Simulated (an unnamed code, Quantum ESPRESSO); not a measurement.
# Pt(100), 5 layers against a metal electrode, part 2 of 5

How does the Fermi level of Pt(100), 5 layers move as charge is added against a counter-electrode?

Quantum ESPRESSO 7.5; plane-wave DFT, PBE, GBRV ultrasoft pseudopotentials; geometry by the unnamed code with PAW datasets.

So far. Step 2 (Relaxation with the unnamed code): The relaxation lowers the energy by 3 meV an atom. Held were the atoms numbered 1, 2 and 3; the forces quoted are those on the free ones.

### Step 3. Ground state: charge -0.023 e

ESM with bc3 puts vacuum below and a metal electrode at the cell's upper end, z = c/2, which holds the counter charge and sets the zero of potential. tot_charge counts missing electrons, so a negative value adds electrons. The energies and forces that the log prints for charged cells are not used here.

Level of this step: plane-wave DFT, PBE, GBRV ultrasoft pseudopotentials (Quantum ESPRESSO 7.5).

Contents of q0.in:

```
&control
  prefix = 'q0'
  outdir = './out'
  pseudo_dir = './pseudo'
  calculation = 'scf'
  tprnfor = .true.
/
&system
  ibrav = 0
  nat = 5
  ntyp = 1
  ecutwfc = 40
  ecutrho = 200
  occupations = 'smearing'
  smearing = 'mv'
  degauss = 0.02
  assume_isolated = 'esm'
  esm_bc = 'bc3'
  tot_charge = -0.023
/
&electrons
  conv_thr = 1e-08
  mixing_beta = 0.4
  electron_maxstep = 120
  mixing_mode = 'local-TF'
/
ATOMIC_SPECIES
  Pt  195.0840  pt_pbe_v1.4.uspp.F.UPF
CELL_PARAMETERS angstrom
  2.77185858230000 0.00000000000000 0.00000000000000
  0.00000000000000 2.77185858230000 0.00000000000000
  0.00000000000000 0.00000000000000 22.84000000000000
ATOMIC_POSITIONS crystal
  Pt  0.000000000000 0.000000000000 -0.151450503044
  Pt  0.500000000000 0.500000000000 -0.065636142344
  Pt  0.000000000000 0.000000000000 0.020178218456
  Pt  0.500000000000 0.500000000000 0.108539365081
  Pt  -0.000000000000 0.000000000000 0.195233340172
K_POINTS automatic
  10 10 1 0 0 0
```

On the command line:

```sh
$ OMP_NUM_THREADS=1 mpirun -n 4 pw.x -nk 4 -in q0.in > q0.out
```

What it wrote:

```text
Program PWSCF v.7.5 starts
[citation notice left out]

     Parallel version (MPI & OpenMP), running on       4 processor cores
     Number of MPI processes:                 4
     Threads/MPI process:                     1

     MPI processes distributed on     1 nodes
[...]
Current dimensions of program PWSCF are:
     Max number of different atomic species (ntypx) = 10
     Max number of k-points (npk) =  40000
     Max angular momentum in pseudopotentials (lmaxx) =  4
     Message from routine setup:
     using ibrav=0 with symmetry is DISCOURAGED, use correct ibrav instead

     K-points division:     npool     =       4
     Subspace diagonalization in iterative solution of the eigenvalue problem:
     a serial algorithm will be used

     G-vector sticks info
     --------------------
     sticks:   dense  smooth     PW     G-vecs:    dense   smooth      PW
     Sum         437     349    109                56591    40585    7311

     Using Slab Decomposition

     bravais-lattice index     =            0
     lattice parameter (alat)  =       5.2381  a.u.
     unit-cell volume          =    1184.2267 (a.u.)^3
     number of atoms/cell      =            5
     number of atomic types    =            1
     number of electrons       =        80.02
     number of Kohn-Sham states=           48
     kinetic-energy cutoff     =      40.0000  Ry
     charge density cutoff     =     200.0000  Ry
     scf convergence threshold =      1.0E-08
     mixing beta               =       0.4000
     number of iterations used =            8  local-TF  mixing
     Exchange-correlation=  SLA  PW   PBX  PBC
                           (   1   4   3   4   0   0   0)

     Effective Screening Medium Method
     =================================
     Boundary Conditions: Vacuum-Slab-Metal
     total charge in unit cell        =  -0.0230
     grid points for fit at edges     =        4

     celldm(1)=   5.238054  celldm(2)=   0.000000  celldm(3)=   0.000000
     celldm(4)=   0.000000  celldm(5)=   0.000000  celldm(6)=   0.000000

     crystal axes: (cart. coord. in units of alat)
               a(1) = (   1.000000   0.000000   0.000000 )
               a(2) = (   0.000000   1.000000   0.000000 )
               a(3) = (   0.000000   0.000000   8.239959 )

     reciprocal axes: (cart. coord. in units 2 pi/alat)
               b(1) = (  1.000000  0.000000  0.000000 )
               b(2) = (  0.000000  1.000000  0.000000 )
               b(3) = (  0.000000  0.000000  0.121360 )

     PseudoPot. # 1 for Pt read from file:
     ./pseudo/pt_pbe_v1.4.uspp.F.UPF
     Pseudo is Ultrasoft + core correction, Zval = 16.0
     Generated by new atomic code, or converted to UPF format
     Using radial grid of  985 points,  6 beta functions with:
                l(1) =   0
                l(2) =   0
                l(3) =   1
                l(4) =   1
                l(5) =   2
                l(6) =   2
     Q(r) pseudized with  8 coefficients,  rinner =    1.300   1.300   1.300
                                                       1.300   1.300

     atomic species   valence    mass     pseudopotential
     Pt               16.00   195.08400     Pt( 1.00)

      8 Sym. Ops. (no inversion) found

   Cartesian axes

     site n.     atom                  positions (alat units)
         1        Pt     tau(   1) = (   0.0000000   0.0000000  -1.2479459  )
         2        Pt     tau(   2) = (   0.5000000   0.5000000  -0.5408391  )
         3        Pt     tau(   3) = (   0.0000000   0.0000000   0.1662677  )
         4        Pt     tau(   4) = (   0.5000000   0.5000000   0.8943599  )
         5        Pt     tau(   5) = (   0.0000000   0.0000000   1.6087146  )

     number of k points=    21  Marzari-Vanderbilt smearing, width (Ry)=  0.0200
                       cart. coord. in units 2pi/alat
        k(    1) = (   0.0000000   0.0000000   0.0000000), wk =   0.0200000
        k(    2) = (   0.0000000   0.1000000   0.0000000), wk =   0.0800000
        k(    3) = (   0.0000000   0.2000000   0.0000000), wk =   0.0800000
        k(    4) = (   0.0000000   0.3000000   0.0000000), wk =   0.0800000
        k(    5) = (   0.0000000   0.4000000   0.0000000), wk =   0.0800000
        k(    6) = (   0.0000000  -0.5000000   0.0000000), wk =   0.0400000
        k(    7) = (   0.1000000   0.1000000   0.0000000), wk =   0.0800000
        k(    8) = (   0.1000000   0.2000000   0.0000000), wk =   0.1600000
        k(    9) = (   0.1000000   0.3000000   0.0000000), wk =   0.1600000
        k(   10) = (   0.1000000   0.4000000   0.0000000), wk =   0.1600000
[...]
k(   21) = (  -0.5000000  -0.5000000   0.0000000), wk =   0.0200000

     Dense  grid:    56591 G-vectors     FFT dimensions: (  24,  24, 200)

     Smooth grid:    40585 G-vectors     FFT dimensions: (  24,  24, 180)

     Initial potential from superposition of free atoms

     starting charge      77.4999, renormalised to      80.0230

     negative rho (up, down):  9.710E-01 0.000E+00
     Starting wfcs are   60 randomized atomic wfcs

     Self-consistent Calculation

     iteration #  1     ecut=    40.00 Ry     beta= 0.40
     Davidson diagonalization with overlap
     ethr =  1.00E-02,  avg # of iterations =  7.7

     negative rho (up, down):  9.453E-01 0.000E+00

     total energy              =   -1052.80594462 Ry
     estimated scf accuracy    <      23.78525564 Ry

     iteration #  2     ecut=    40.00 Ry     beta= 0.40
[...]
negative rho (up, down):  9.376E-01 0.000E+00

[...]
total energy              =   -1054.01112897 Ry
     estimated scf accuracy    <      61.07284154 Ry

     iteration #  3     ecut=    40.00 Ry     beta= 0.40
[...]
negative rho (up, down):  9.326E-01 0.000E+00

[...]
total energy              =   -1053.58203981 Ry
     estimated scf accuracy    <      20.13515513 Ry

     iteration #  4     ecut=    40.00 Ry     beta= 0.40
[...]
negative rho (up, down):  9.386E-01 0.000E+00

[...]
total energy              =   -1053.16584302 Ry
     estimated scf accuracy    <       1.46317505 Ry

     iteration #  5     ecut=    40.00 Ry     beta= 0.40
[...]
negative rho (up, down):  9.474E-01 0.000E+00

[...]
total energy              =   -1053.45116606 Ry
     estimated scf accuracy    <       0.64648907 Ry

     iteration # 11     ecut=    40.00 Ry     beta= 0.40
[...]
negative rho (up, down):  9.343E-01 0.000E+00

[...]
total energy              =   -1053.48344533 Ry
     estimated scf accuracy    <       0.06375174 Ry

     iteration # 12     ecut=    40.00 Ry     beta= 0.40
[...]
negative rho (up, down):  9.463E-01 0.000E+00

[...]
total energy              =   -1053.47420890 Ry
     estimated scf accuracy    <       1.74316286 Ry

     iteration # 13     ecut=    40.00 Ry     beta= 0.40
[...]
negative rho (up, down):  9.388E-01 0.000E+00

[...]
total energy              =   -1053.38307295 Ry
     estimated scf accuracy    <       0.54347529 Ry

     iteration # 14     ecut=    40.00 Ry     beta= 0.40
[...]
negative rho (up, down):  9.286E-01 0.000E+00

[...]
total energy              =   -1053.32335753 Ry
     estimated scf accuracy    <       0.22374740 Ry

[...]
iteration # 36     ecut=    40.00 Ry     beta= 0.40
[...]
negative rho (up, down):  9.037E-01 0.000E+00

[...]
total energy              =   -1053.34941953 Ry
     estimated scf accuracy    <       0.00000706 Ry

     iteration # 37     ecut=    40.00 Ry     beta= 0.40
[...]
negative rho (up, down):  9.038E-01 0.000E+00

[...]
total energy              =   -1053.34938190 Ry
     estimated scf accuracy    <       0.00000443 Ry

     iteration # 38     ecut=    40.00 Ry     beta= 0.40
[...]
negative rho (up, down):  9.038E-01 0.000E+00

[...]
total energy              =   -1053.34942968 Ry
     estimated scf accuracy    <       0.00000016 Ry

     iteration # 39     ecut=    40.00 Ry     beta= 0.40
[...]
negative rho (up, down):  9.037E-01 0.000E+00

[...]
total energy              =   -1053.34946387 Ry
     estimated scf accuracy    <       0.00000018 Ry

     iteration # 40     ecut=    40.00 Ry     beta= 0.40
[...]
negative rho (up, down):  9.037E-01 0.000E+00

[...]
total energy              =   -1053.34944176 Ry
     estimated scf accuracy    <       0.00000009 Ry

     iteration # 41     ecut=    40.00 Ry     beta= 0.40
[...]
negative rho (up, down):  9.037E-01 0.000E+00

[...]
total energy              =   -1053.34942334 Ry
     estimated scf accuracy    <       0.00000006 Ry

     iteration # 42     ecut=    40.00 Ry     beta= 0.40
[...]
negative rho (up, down):  9.038E-01 0.000E+00

[...]
total energy              =   -1053.34941288 Ry
     estimated scf accuracy    <       0.00000002 Ry

     iteration # 43     ecut=    40.00 Ry     beta= 0.40
[...]
negative rho (up, down):  9.037E-01 0.000E+00

[...]
End of self-consistent calculation

          k = 0.0000 0.0000 0.0000 (  5103 PWs)   bands (ev):

   -55.7710 -55.5997 -55.5296 -55.5296 -55.4597 -55.4459 -55.4459 -55.3775
   -55.3775 -54.8469 -54.8469 -54.8195 -54.8195 -54.7607 -54.7293 -12.4299
   -11.1418  -9.8081  -9.2735  -9.1200  -8.9920  -8.5134  -7.7453  -6.9930
    -6.6643  -6.2203  -6.2203  -5.4547  -5.4076  -5.4076  -5.0485  -4.5523
    -4.3856  -4.3039  -4.3039  -4.2007  -3.7654  -3.2825  -3.1456  -3.1456
    -2.7623  -2.6691  -2.4904  -2.4904  -2.2055  -1.0139   0.9031   2.4972

          k = 0.0000 0.1000 0.0000 (  5101 PWs)   bands (ev):

   -55.7645 -55.6160 -55.5360 -55.5250 -55.4908 -55.4448 -55.4430 -55.4001
   -55.3768 -54.8701 -54.8453 -54.8427 -54.8179 -54.7587 -54.7273 -12.1732
   -10.9180  -9.6153  -9.0934  -8.9423  -8.8044  -8.3483  -7.6288  -6.9305
    -6.5328  -6.2853  -6.1613  -5.9547  -5.4626  -5.4596  -4.9456  -4.7348
    -4.5888  -4.5481  -4.2624  -3.7688  -3.7259  -3.7195  -3.6640  -2.9970
    -2.9688  -2.9263  -2.7777  -2.4482  -1.3577   0.0370   1.1180   2.7206

          k = 0.0000 0.2000 0.0000 (  5073 PWs)   bands (ev):

   -55.7501 -55.6659 -55.5614 -55.5387 -55.5121 -55.4703 -55.4426 -55.4379
   -55.3751 -54.9302 -54.9027 -54.8411 -54.8137 -54.7537 -54.7225 -11.4668
   -10.3799  -9.2907  -8.7684  -8.5559  -8.3375  -7.6777  -7.0927  -6.8417
    -6.3419  -6.2556  -6.2157  -6.0779  -6.0263  -5.6496  -5.1420  -5.0440
    -4.8960  -4.5817  -4.3330  -4.1932  -4.1288  -3.8111  -3.7662  -3.2855
    -3.0613  -2.6450  -2.5550  -2.2697  -0.1332   1.4753   1.8929   3.4137

          k = 0.0000 0.3000 0.0000 (  5056 PWs)   bands (ev):

   -55.7491 -55.7312 -55.6109 -55.5832 -55.5023 -55.4940 -55.4617 -55.4422
   -55.3728 -55.0027 -54.9751 -54.8358 -54.8084 -54.7483 -54.7171 -10.5226
    -9.9055  -9.1973  -8.4932  -8.4051  -7.5561  -6.9968  -6.8206  -6.4608
    -6.2521  -6.2377  -6.0024  -5.9315  -5.9168  -5.8791  -5.3290  -5.2121
    -5.1530  -5.0963  -4.4125  -4.1309  -3.8186  -3.6686  -3.4652  -3.2900
    -2.9500  -2.8380  -2.6495  -1.3359   1.0611   2.5523   2.8488   3.2410

          k = 0.0000 0.4000 0.0000 (  5050 PWs)   bands (ev):

   -55.7846 -55.7768 -55.6544 -55.6006 -55.5097 -55.4855 -55.4747 -55.4467
   -55.3709 -55.0599 -55.0319 -54.8316 -54.8042 -54.7442 -54.7131  -9.8194
    -9.7316  -9.1341  -8.5418  -8.0807  -7.1277  -6.9021  -6.7854  -6.5612
    -6.2131  -6.1808  -6.1779  -6.0984  -5.6800  -5.4919  -5.4868  -5.3746
    -4.7119  -4.3006  -4.1733  -3.7990  -3.3280  -3.2525  -2.8724  -2.8493
    -2.8224  -2.7934  -2.4164  -0.5381   0.8497   1.9326   2.0306   3.8796

          k = 0.0000-0.5000 0.0000 (  5062 PWs)   bands (ev):

   -55.8035 -55.7951 -55.6767 -55.5927 -55.5137 -55.4963 -55.4599 -55.4559
   -55.3701 -55.0813 -55.0532 -54.8300 -54.8025 -54.7427 -54.7117  -9.7202
    -9.6947  -8.9527  -8.6096  -7.9021  -6.9521  -6.8695  -6.8288  -6.6036
    -6.4392  -6.2779  -6.2691  -6.0679  -5.6284  -5.5560  -5.3977  -5.1177
    -4.8343  -4.0189  -3.8663  -3.5391  -3.1319  -2.9829  -2.9668  -2.7820
    -2.3978  -1.4787  -1.1327  -0.9038  -0.8650   1.4854   1.5616   3.9236

[...]
the Fermi energy is    -2.7961 ev

!    total energy              =   -1053.34943040 Ry
     estimated scf accuracy    <          2.0E-09 Ry
     smearing contrib. (-TS)   =       0.00054126 Ry
     internal energy E=F+TS    =   -1053.34997166 Ry

     The total energy is F=E-TS. E is the sum of the following terms:
     one-electron contribution = -103145.71846447 Ry
     hartree contribution      =   51572.02050313 Ry
     xc contribution           =    -284.35415077 Ry
     ewald contribution        =   50804.70214045 Ry

     convergence has been achieved in  43 iterations

     negative rho (up, down):  9.037E-01 0.000E+00

     Forces acting on atoms (cartesian axes, Ry/au):

     atom    1 type  1   force =     0.00000000    0.00000000   -0.00425983
     atom    2 type  1   force =     0.00000000    0.00000000   -0.00822356
     atom    3 type  1   force =     0.00000000    0.00000000    0.01453176
     atom    4 type  1   force =     0.00000000    0.00000000   -0.00096494
     atom    5 type  1   force =     0.00000000    0.00000000   -0.00092608

     Total force =     0.017284     Total SCF correction =     0.000340

[...]
=------------------------------------------------------------------------------=
   JOB DONE.
=------------------------------------------------------------------------------=
[...]
```

This step gave:

- Fermi energy: -2.796 eV
- vacuum line at the lower end of the cell, over the Fermi level: 5.696 eV
- slope of the potential above: -0.5411 eV/Å
- vacuum line at the upper end of the cell, over the Fermi level: 2.796 eV

The potential energy, planar mean oscillates, so the rows of the table below give means over windows of 2 Å about each position, cut where the curve ends. Its maxima inside the range that stand out by 2 % of the span (Å: eV): -2.5: -2.34, -0.6: -2.75, 1.5: -1.96, 3.4: -2.15, 6.6: 5.20. Its minima: -3.4: -20.9, -1.5: -21.3, 0.5: -21.4, 2.5: -21.2, 4.5: -20.9.

Electrostatic potential energy of an electron; zero at the Fermi level. The potential energy, planar mean by z; means over each step:

| z (Å) | potential energy, planar mean (eV) |
| --- | --- |
| -10.42 | 5.70 |
| -8.42 | 5.70 |
| -6.42 | 5.65 |
| -4.42 | -3.67 |
| -2.42 | -12.3 |
| -0.42 | -12.6 |
| 1.58 | -11.8 |
| 3.58 | -12.0 |
| 5.58 | -1.62 |
| 7.58 | 4.83 |
| 9.58 | 3.79 |

The run needed 43 iterations to bring the estimated error under 1e-08 Ry.

Inside the slab this potential holds the local part of the pseudopotentials, which can be repulsive at the nuclei; only its value in the vacuum has a meaning of its own.

Gauss's law asks for a slope of 180.95 q/A = -0.542 eV/Å in the gap; the run gives -0.541.

### Step 4. Ground state: charge -0.0115 e

The charge is stepped; where the run before has converged, its density is the start.

q1.in is the input of step 3 with these lines changed:

```diff
@@ -1,3 +1,3 @@
 &control
-  prefix = 'q0'
+  prefix = 'q1'
   outdir = './out'
@@ -18,3 +18,3 @@
   esm_bc = 'bc3'
-  tot_charge = -0.023
+  tot_charge = -0.0115
 /
@@ -25,2 +25,3 @@
   mixing_mode = 'local-TF'
+  startingpot = 'file'
 /
```

On the command line:

```sh
$ cp -r out/q0.save out/q1.save
$ OMP_NUM_THREADS=1 mpirun -n 4 pw.x -nk 4 -in q1.in > q1.out
```

What it wrote:

```text
[banner, memory and clock lines left out]
Program PWSCF v.7.5 starts
[...]
Message from routine setup:
[...]
number of electrons       =        80.01
     number of Kohn-Sham states=           48
     kinetic-energy cutoff     =      40.0000  Ry
     charge density cutoff     =     200.0000  Ry
[...]
number of k points=    21  Marzari-Vanderbilt smearing, width (Ry)=  0.0200
[...]
Dense  grid:    56591 G-vectors     FFT dimensions: (  24,  24, 200)
[...]
The initial density is read from file :
[...]
negative rho (up, down):  9.036E-01 0.000E+00
     Starting wfcs are   60 randomized atomic wfcs
[...]
negative rho (up, down):  9.046E-01 0.000E+00
[...]
estimated scf accuracy    <       5.86652374 Ry
[...]
negative rho (up, down):  9.046E-01 0.000E+00
[...]
estimated scf accuracy    <       1.22477734 Ry
[...]
negative rho (up, down):  9.045E-01 0.000E+00
[...]
estimated scf accuracy    <       0.02417524 Ry
[...]
negative rho (up, down):  9.044E-01 0.000E+00
[...]
estimated scf accuracy    <       0.00992467 Ry
[...]
negative rho (up, down):  9.038E-01 0.000E+00
[...]
estimated scf accuracy    <       0.00391412 Ry
[...]
negative rho (up, down):  9.036E-01 0.000E+00
[...]
estimated scf accuracy    <       0.01249155 Ry
[...]
negative rho (up, down):  9.031E-01 0.000E+00
[...]
estimated scf accuracy    <       0.00812372 Ry
[...]
negative rho (up, down):  9.032E-01 0.000E+00
[...]
estimated scf accuracy    <       0.00328593 Ry
[...]
negative rho (up, down):  9.037E-01 0.000E+00
[...]
estimated scf accuracy    <       0.00119056 Ry
[...]
negative rho (up, down):  9.034E-01 0.000E+00
[...]
estimated scf accuracy    <       0.00029470 Ry
[...]
negative rho (up, down):  9.034E-01 0.000E+00
[...]
estimated scf accuracy    <       0.00021913 Ry
[...]
negative rho (up, down):  9.034E-01 0.000E+00
[...]
estimated scf accuracy    <       0.00007008 Ry
[...]
negative rho (up, down):  9.035E-01 0.000E+00
[...]
estimated scf accuracy    <       0.00004939 Ry
[...]
negative rho (up, down):  9.037E-01 0.000E+00
[...]
estimated scf accuracy    <       0.00004052 Ry
[...]
negative rho (up, down):  9.038E-01 0.000E+00
[...]
estimated scf accuracy    <       0.00000823 Ry
[...]
negative rho (up, down):  9.038E-01 0.000E+00
[...]
estimated scf accuracy    <       0.00000061 Ry
[...]
negative rho (up, down):  9.038E-01 0.000E+00
[...]
estimated scf accuracy    <       0.00000430 Ry
[...]
negative rho (up, down):  9.038E-01 0.000E+00
[...]
estimated scf accuracy    <       0.00000209 Ry
[...]
negative rho (up, down):  9.038E-01 0.000E+00
[...]
estimated scf accuracy    <       0.00000071 Ry
[...]
negative rho (up, down):  9.038E-01 0.000E+00
[...]
estimated scf accuracy    <       0.00000080 Ry
[...]
negative rho (up, down):  9.038E-01 0.000E+00
[...]
estimated scf accuracy    <       0.00000044 Ry
[...]
negative rho (up, down):  9.038E-01 0.000E+00
[...]
estimated scf accuracy    <       0.00000038 Ry
[...]
negative rho (up, down):  9.038E-01 0.000E+00
[...]
estimated scf accuracy    <       0.00000015 Ry
[...]
negative rho (up, down):  9.038E-01 0.000E+00
[...]
estimated scf accuracy    <       0.00000010 Ry
[...]
negative rho (up, down):  9.038E-01 0.000E+00
[...]
estimated scf accuracy    <       0.00000019 Ry
[...]
negative rho (up, down):  9.038E-01 0.000E+00
[...]
estimated scf accuracy    <       0.00000003 Ry
[...]
negative rho (up, down):  9.038E-01 0.000E+00
[...]
estimated scf accuracy    <       0.00000001 Ry
[...]
negative rho (up, down):  9.038E-01 0.000E+00
[...]
the Fermi energy is    -4.2483 ev
!    total energy              =   -1053.34643528 Ry
     estimated scf accuracy    <          9.0E-09 Ry
     smearing contrib. (-TS)   =       0.00051177 Ry
     internal energy E=F+TS    =   -1053.34694706 Ry
[...]
one-electron contribution = -103137.16489728 Ry
     hartree contribution      =   51563.46495481 Ry
     xc contribution           =    -284.34914503 Ry
     ewald contribution        =   50804.70214045 Ry
     convergence has been achieved in  28 iterations
     negative rho (up, down):  9.038E-01 0.000E+00
[...]
Total force =     0.017333     Total SCF correction =     0.001210
[...]
```

Numbers from this step:

* Fermi energy: -4.248 eV
* vacuum line at the lower end of the cell, over the Fermi level: 5.691 eV
* slope of the potential above: -0.2706 eV/Å
* vacuum line at the upper end of the cell, over the Fermi level: 4.249 eV

The electrode's potential over the Fermi level goes from 2.796 to 4.249 eV, the far face's from 5.696 to 5.691 eV.

(Part 2 of 5 ends here.)

[Logs are printed without paths, hosts, clocks, repeated set-up lines and the standing remarks that a program may print on its own settings, such as how far it seeks lower states.]

[Hosts, paths, dates, database ids (printed as entryN), source tags and the programs' standing remarks are cut or masked in the printed files.]

[Maps of the electrostatic potential energy from the unnamed code leave out the sawtooth potential of an applied field or a dipole correction, so their vacuum need not be flat; planar profiles and work functions include it.]
